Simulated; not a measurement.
# SiTe2 monolayer (1T): energy less the reference against strain, fitted and tested on a withheld row

System: SiTe2 monolayer (1T), 1 Si and 2 Te in the cell. From the study “SiTe2 monolayer (1T): modes against uniaxial strain along a, the zigzag direction, with the width clamped”.

Method: DFT PBEsol, scalar-relativistic, plane waves, PAW; PAW set soft_1. Settings shared by all rows: cutoff 420 eV, 15×15×1 k-mesh. The width is clamped, so the contraction across the strain that a free sheet shows is left out. Spin-orbit coupling is left out, which can matter for the heavy elements here. The starting cell was built on a prototype and not taken from a measurement. The PAW files were made for PBE; the program adapts parts of them to the functional of the run, but their partial waves stay those of PBE, an approximation that was not tested in this session. Only the zone centre was solved, so an instability at another wavevector cannot show here.

Energies are extrapolated to zero smearing, and E0 is that at rest; the cell is clamped and the atoms are relaxed; all runs use 15×15×1 k points and Methfessel-Paxton smearing of 0.2 eV.

The table, with one value held back:

```
strain (%)  energy less the reference (meV/atom)
        -3                                     ?
        -2                                  2.81
        -1                                  0.69
         0                                  0.00
         1                                  0.64
         2                                  2.58
         3                                  5.75
         4                                 10.06
         5                                 15.33
```

What energy less the reference should the row at strain = -3 % hold? Fit a suitable law to the other rows.

**Law.** Counted from rest, the energy starts with the square of the strain, and a cubic term holds the first anharmonic part. In symbols, E = c2 x² + c3 x³, x in %, with energy less the reference in meV/atom.

**Fit.** Least squares on 7 rows gives c2 = 0.67752 and c3 = -0.012742.

```
strain (%)  computed     fit  computed − fit
        -2      2.81   2.812          -0.002
        -1      0.69   0.690           0.000
         1      0.64   0.665          -0.025
         2      2.58   2.608          -0.028
         3      5.75   5.754          -0.004
         4     10.06  10.025           0.035
         5     15.33  15.345          -0.015
```

The cubic term is negative, so stretching costs less than compression of the same size.

**Prediction.** At strain = -3 % the law predicts 6.442 meV/atom. The computed value is 6.51 meV/atom, 0.068 above the prediction. The row lies beyond the fitted rows, so this is an extrapolation. The miss is 3.4 times the rms residual of the fit, 0.020.

Measured cost of this study's runs, whether or not they are used above (PBEsol, SiTe2, 3 atoms, k-mesh 15×15×1, cutoff 420 eV), all on 8 threads of Arm Neoverse V2, shared host:

| run | runs | wall time |
| --- | --- | --- |
| cell relaxation | 2 | 8.5 to 12 s each |
| DFPT phonons | 9 | 41 to 68 s each |
| relaxation of atoms | 8 | 18 to 21 s each |

[Logs are printed without paths, hosts, clocks, repeated set-up lines and the standing remarks that a program may print on its own settings, such as how far it seeks lower states.]

[Hosts, paths, dates, database ids (printed as entryN), source tags and the programs' standing remarks are cut or masked in the printed files.]
